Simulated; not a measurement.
# Simulated STM of Pb(111)-(2x2)-Cl, bridge site, part 2 of 2

Aim: Tersoff-Hamann images and vacuum spectra of Pb(111)-(2x2)-Cl, bridge site.

Plane-wave DFT, PBE, built-in PAW (the session's first sound run).

So far, work function, upper face (eV): step 2 (relaxation) 5.20.

## (3) Band densities for the images (continued)

Band density in the ca plane at fractional y = 0.000, with atoms of Pb and Cl within 0.2 Å of it.

Values in Å⁻³, 10 rows by 16 columns, each cell a mean:
```
0.04 0.03 0.02 0.03 0.04 0.02 0.02 0.05 0.03 0.00 0.00 0.00 0.00 0.00 0.00 0.00
0.04 0.04 0.03 0.04 0.04 0.03 0.02 0.05 0.02 0.00 0.00 0.00 0.00 0.00 0.00 0.00
0.04 0.05 0.04 0.05 0.05 0.03 0.03 0.04 0.02 0.00 0.00 0.00 0.00 0.00 0.00 0.00
0.04 0.04 0.03 0.04 0.04 0.03 0.02 0.05 0.02 0.00 0.00 0.00 0.00 0.00 0.00 0.00
0.04 0.02 0.02 0.03 0.03 0.03 0.03 0.04 0.02 0.00 0.00 0.00 0.00 0.00 0.00 0.00
0.04 0.03 0.02 0.03 0.04 0.04 0.04 0.03 0.01 0.02 0.00 0.00 0.00 0.00 0.00 0.00
0.04 0.04 0.03 0.04 0.04 0.04 0.05 0.03 0.06 0.10 0.03 0.00 0.00 0.00 0.00 0.00
0.04 0.05 0.03 0.05 0.04 0.03 0.04 0.02 0.11 0.12 0.04 0.00 0.00 0.00 0.00 0.00
0.04 0.04 0.02 0.04 0.04 0.04 0.05 0.03 0.03 0.07 0.02 0.00 0.00 0.00 0.00 0.00
0.04 0.02 0.02 0.03 0.04 0.03 0.04 0.03 0.01 0.01 0.00 0.00 0.00 0.00 0.00 0.00
```
Columns run along c (16.0 Å, from fractional 0.38 to 0.97 of the cell), rows up along a (7.0 Å). Atoms in or near the plane, at fractional coordinates: Pb at (0.63, 0.00), Pb at (0.63, 0.50), Cl at (0.72, 0.25).

By hand: a state at energy E under a flat barrier decays with κ = 0.512 √(barrier in eV) Å⁻¹. For the window at +0.3 V the mean barrier is 5.21 − (+0.15) = 5.06 eV, so κ = 1.15 Å⁻¹ for states at the zone centre; the fit gives 1.28 Å⁻¹. It is larger, as for states with momentum along the surface, which decay faster.

Over the biases and setpoints the corrugation runs from 0.72 to 1.9 Å.

## (4) Another functional: hamiltonian.xc = "rpbe"

This step: plane-wave DFT, RPBE, built-in PAW; Tersoff-Hamann images, but for the change named below.

The geometry is kept and the functional is RPBE; other changes against the main runs: but for the change named below files.

File input.yaml:

```yaml
crystal:
  lattice:
    - [7.0003571337, 0.0, 0.0]
    - [3.5001785669, 6.0624871134, 0.0]
    - [0.0, 0.0, 27.3994673425]
  atoms:
    - { symbol: Pb, position: [0.0, 0.0, 0.3102250089] }
    - { symbol: Pb, position: [0.0, 0.5, 0.3102250089] }
    - { symbol: Pb, position: [0.5, 0.0, 0.3102250089] }
    - { symbol: Pb, position: [0.5, 0.5, 0.3102250089] }
    - { symbol: Pb, position: [0.166666665, 0.16666667, 0.4145293662] }
    - { symbol: Pb, position: [0.166666665, 0.66666667, 0.4145293662] }
    - { symbol: Pb, position: [0.666666665, 0.16666667, 0.4145293662] }
    - { symbol: Pb, position: [0.666666665, 0.66666667, 0.4145293662] }
    - { symbol: Pb, position: [0.3372939969, 0.3342560464, 0.5236088252] }
    - { symbol: Pb, position: [0.331308963, 0.8373820741, 0.5257321439] }
    - { symbol: Pb, position: [0.8284499566, 0.3342560464, 0.5236088252] }
    - { symbol: Pb, position: [0.8375230682, 0.8249538637, 0.5213379426] }
    - { symbol: Pb, position: [0.0018581289, -0.0045841354, 0.6336191102] }
    - { symbol: Pb, position: [-0.0011691531, 0.5023383061, 0.6256625658] }
    - { symbol: Pb, position: [0.5027260065, -0.0045841354, 0.6336191102] }
    - { symbol: Pb, position: [0.5044308462, 0.4911383076, 0.6280045148] }
    - { symbol: Cl, position: [0.2481973946, 0.0036052109, 0.715787568] }
kpoints:
  mp_grid: { grid: [12, 12, 1] }
hamiltonian:
  xc: rpbe
scf:
  occupations: { method: fermi_dirac, width: 0.05 }
  convergence: { dr2_threshold: 1.0e-09 }
  n_extra_bands: 33
efield:
  axis: 3
  dipole_correction: true
  ramp_position: 0.97
  ramp_width: 0.06
output:
  band_densities: [{ e_range: [-1.0, 0] }, { e_range: [0, 1.0] }]
  write_potential: true
  write_density: true
  volumetric_format: npy
```

On the command line:

```
> dft run input.yaml --threads 4 --pin off --max-ram 12288MiB --backend cpu --events-out ev --progress --plain --runs-dir out
```

Wall time 3 min (4 threads of AMD EPYC 9R14 (Zen 4), shared host); peak memory 8.8 GiB.

Numbers from this step:

```
energy at zero smearing        : -191830.2594 eV
work function, upper face      : 5.092 eV
work function, lower face      : 3.655 eV
dipole along the normal        : -0.3372 e·Å
decay constant at -1 V         : 1.316 Å⁻¹
decay constant at +1 V         : 1.240 Å⁻¹
step between the vacuum levels : 1.438 eV
```

Tip height over the top atom over a1 and a2. Constant current at the density 8.969e-06 e/Å^3, sample bias -1 V.

Ten even steps from '_' (2.02 Å) to '@' (3.61 Å):
```
**##%%%%@@@@@@@@@@@@%%%%##**++--::..____..::--++
++**##%%@@@@@@@@@@@@@@%%##**++==::..______..::==
==++**##%%%%@@@@@@@@%%%%##**++==--..________..--
--==++**##%%%%%%@@%%%%%%##**++==--..__________..
::--==++**####%%%%%%%%####**++==--::____________
__::--==++**##############**++==--::____________
____..--==++++************++++==--..____________
______..::--==++++++++++++++==--::..____________
________..::::--============--::::..____________
____________..::::----------::::..______________
________________....::::::::....________________
....________________..........________________..
::::......________________________________......
--------::::..__________________________..::::--
==========--::::..____________________..::::--==
++++++++++++==--::..__________________..::--==++
************++++==--....____________....--==++++
##############**++==--::..__________..::--==++**
####%%%%%%%%####**++==--::..________..::--==++**
##%%%%%%@@%%%%%%##**++==--::..______..::--==++**
##%%%%@@@@@@@@%%%%##**++==--..________..--==++**
##%%@@@@@@@@@@@@@@%%##**++==::..______..::==++**
##%%%%@@@@@@@@@@@@%%%%##**++--::..____..::--++**
##%%%%@@@@@@@@@@@@@@%%%%##++==::..______..::==++
```
Columns: a1 from 0 to 0.958; rows upwards: a2 from 0 to 0.958.

Tip height over the top atom over a1 and a2. Constant current at the density 5.958e-06 e/Å^3, sample bias +1 V.

Ten even steps from '0' (2.23 Å) to '9' (3.62 Å):
```
678899999988764321111234
567889999988765321111123
456788999988765422111122
345677888887765432111112
224566778877665422111111
112345667776654321111111
011234455665544321100000
000112334444433211000000
000001122333322110000000
000000011122211100000000
000000000111111000000000
000000000001110000000000
000000000000110000000000
111110000000010000000011
333322110000011000001122
444443321100011100011233
556655443211111111112344
667776654321111111112345
677887766542211111122456
778888877654321111123456
788999988765422111122456
788999998876532111112356
788999999887643211112346
678999999987654221112245
```
Columns: a1 from 0 to 0.958; rows upwards: a2 from 0 to 0.958.

The work function comes to 5.09 eV, -0.11 eV from the first level.

## (5) Another functional: hamiltonian.xc = "r2scan"

This step: plane-wave DFT, r2SCAN, built-in PAW; Tersoff-Hamann images, but for the change named below.

The geometry is kept and the functional is r2SCAN; other changes against the main runs: but for the change named below files and cutoff 420 → 500.

Changes to input.yaml since step 4:

```diff
@@ -26,3 +26,3 @@
 hamiltonian:
-  xc: rpbe
+  xc: r2scan
 scf:
```

Run time: 4.7 min. Hardware: 4 threads; peak memory 10 GiB; 19 min of CPU time.

This step gave:

- energy at zero smearing: -191817.2922 eV
- work function, upper face: 5.312 eV
- work function, lower face: 3.863 eV
- dipole along the normal: -0.3399 e·Å
- decay constant at -1 V: 1.360 Å⁻¹
- decay constant at +1 V: 1.286 Å⁻¹
- step between the vacuum levels: 1.449 eV

Tip height over the top atom over a1 and a2. Constant current at the density 5.008e-06 e/Å^3, sample bias -1 V.

Ten even steps from '0' (2.08 Å) to '9' (3.60 Å):
```
678899999999876543100001235
567889999999877653210000134
456788999999887654210000123
346678899998887654310000012
234667888888877654310000001
123456777888776654310000000
012345667777766554210000000
001234456666665543210000000
000112344555555433210000000
000001223444444332110000000
000000112233333221100000000
000000001112222211000000000
000000000001111110000000000
111100000000000000000000011
222111000000000000000001112
333322110000000000000011223
444443321100000000000012234
555555433210000000000112344
666666554321100000000123445
677777665543110000000123456
777888776654321000000123456
788888887765432100000123466
788999988876543110000123466
788999999887654210000123456
788999999987765321000013456
788999999998765431100012356
678999999998876532100011345
```
Columns: a1 from 0 to 0.963; rows upwards: a2 from 0 to 0.963.

Tip height over the top atom over a1 and a2. Constant current at the density 3.594e-06 e/Å^3, sample bias +1 V.

Ten even steps from '0' (2.21 Å) to '9' (3.61 Å):
```
677899999998876543211111234
567889999999876543211111234
456788999998877653221111123
345678889988877654221111112
234567788888776653221111111
123456677777776543211111111
112234566676665543211111111
001123445556555432211000000
000011234444444332110000000
000000112333333221100000000
000000001122222111000000000
000000000011111110000000000
000000000000111100000000000
000000000000011100000000000
010000000000001100000000000
111111000000001100000000011
333322111000001110000001122
444444322110000111000111233
555555543221111111111112344
666666655432111111111122345
677777766543221111111123456
778888877655322111111123456
788899888776542211111123456
788999998877653211111123456
788999999987654321111123456
778999999988765432111112346
678999999998876532211112345
```
Columns: a1 from 0 to 0.963; rows upwards: a2 from 0 to 0.963.

The work function comes to 5.31 eV, +0.10 eV from the first level.

## (6) The same run with other settings

This step: plane-wave DFT, PBE, built-in PAW; Tersoff-Hamann images.

A run with a changed input: it repeats the earlier run that gave the images with kpoints.mp_grid.grid from [12, 12, 1] to [3, 3, 1]; its output block differs too.

Changes to input.yaml since step 5:

```diff
@@ -24,5 +24,5 @@
 kpoints:
-  mp_grid: { grid: [12, 12, 1] }
+  mp_grid: { grid: [3, 3, 1] }
 hamiltonian:
-  xc: r2scan
+  xc: pbe
 scf:
```

Elapsed: 19 s, on 4 threads; peak memory 3.1 GiB; 65 s of CPU time.

```tsv
quantity	this run	earlier run	difference
work function, upper face (eV)	5.195	5.207	-0.013
work function, lower face (eV)	3.823	3.800	0.023
dipole along the normal (e·Å)	-0.3216	-0.3301	0.0085
decay constant at -1 V (Å⁻¹)	1.334	1.330	0.0034
corrugation at -1 V, setpoint from 3 Å (Å)	1.557	1.604	-0.047
decay constant at +1 V (Å⁻¹)	1.280	1.256	0.024
corrugation at +1 V, setpoint from 3 Å (Å)	1.392	1.402	-0.0097
```

What moves beyond 0.01 in its unit (for the dipole 0.5 % and 5e-5 e·Å, for corrugations under 0.1 Å a tenth of their size): dipole along the normal (+0.00851 e·Å), corrugation at -1 V, setpoint from 3 Å (-0.047 Å), decay constant at +1 V (+0.0242 Å⁻¹), work function, lower face (+0.0233 eV) and work function, upper face (-0.013 eV).

The change shows in the results, which are not taken further.

## (7) Varying the input

An input spoilt on purpose, to show how the run answers: it repeats the earlier run that gave the images with efield.axis from 3 to 1, and scf.max_iter set to 75; its output block differs too.

Changes to input.yaml since step 6:

```diff
@@ -24,3 +24,3 @@
 kpoints:
-  mp_grid: { grid: [3, 3, 1] }
+  mp_grid: { grid: [12, 12, 1] }
 hamiltonian:
@@ -31,4 +31,5 @@
   n_extra_bands: 33
+  max_iter: 75
 efield:
-  axis: 3
+  axis: 1
   dipole_correction: true
```

It took 1.2 s on 4 threads; peak memory 4.5 GiB.

The input was rejected at the start.

The program's message: “Error: efield: ion 0 (Pb) at fractional coordinate 0.0000 along the field axis lies inside the sawtooth ramp with 2 of the planes that the density is read on at each end, [0.9283, 0.0717] — the ramp m …”

The fault put into the input: the field along an axis without vacuum.

## (8) Outcome

```yaml
work_function: 5.21 eV
filled_states_sample_bias_minus_0p3_v_setpoint_the_mean_density_at_3_a: corrugation 1.9 Å, highest over Cl
filled_states_sample_bias_minus_0p3_v_setpoint_the_mean_density_at_5_a: corrugation 1.4 Å, highest over Cl
filled_states_sample_bias_minus_1_v_setpoint_the_mean_density_at_3_a: corrugation 1.6 Å, highest over Cl
filled_states_sample_bias_minus_1_v_setpoint_the_mean_density_at_5_a: corrugation 1.2 Å, highest over Cl
filled_states_sample_bias_minus_2_v_setpoint_the_mean_density_at_3_a: corrugation 1.6 Å, highest over Cl
filled_states_sample_bias_minus_2_v_setpoint_the_mean_density_at_5_a: corrugation 1.1 Å, highest over Cl
empty_states_sample_bias_plus_0p3_v_setpoint_the_mean_density_at_3_a: corrugation 1.9 Å, highest over Cl
empty_states_sample_bias_plus_0p3_v_setpoint_the_mean_density_at_5_a: corrugation 1.4 Å, highest over Cl
empty_states_sample_bias_plus_1_v_setpoint_the_mean_density_at_3_a: corrugation 1.4 Å, highest over Cl
empty_states_sample_bias_plus_1_v_setpoint_the_mean_density_at_5_a: corrugation 1.0 Å, highest over Cl
empty_states_sample_bias_plus_2_v_setpoint_the_mean_density_at_3_a: corrugation 1.1 Å, highest over Cl
empty_states_sample_bias_plus_2_v_setpoint_the_mean_density_at_5_a: corrugation 0.72 Å, highest over Cl
```

The bright spots lie over Cl in the filled states and over Cl in the empty states, with corrugations from 0.72 to 1.9 Å. Between 3 and 5 Å the density falls as exp(−2κz) with κ from 1.07 to 1.37 Å⁻¹, so the current drops by a factor of 8.6 to 15 per ångström. The Tersoff-Hamann model takes an s-wave tip and leaves out forces between tip and sample. The in-plane cell was held at the value typed in, not relaxed. Spin-orbit coupling is left out, which matters for the bands of elements this heavy.

[Logs are printed without paths, hosts, clocks, repeated set-up lines and the standing remarks that a program may print on its own settings, such as how far it seeks lower states.]

[Hosts, paths, dates, database ids (printed as entryN), source tags and the programs' standing remarks are cut or masked in the printed files.]
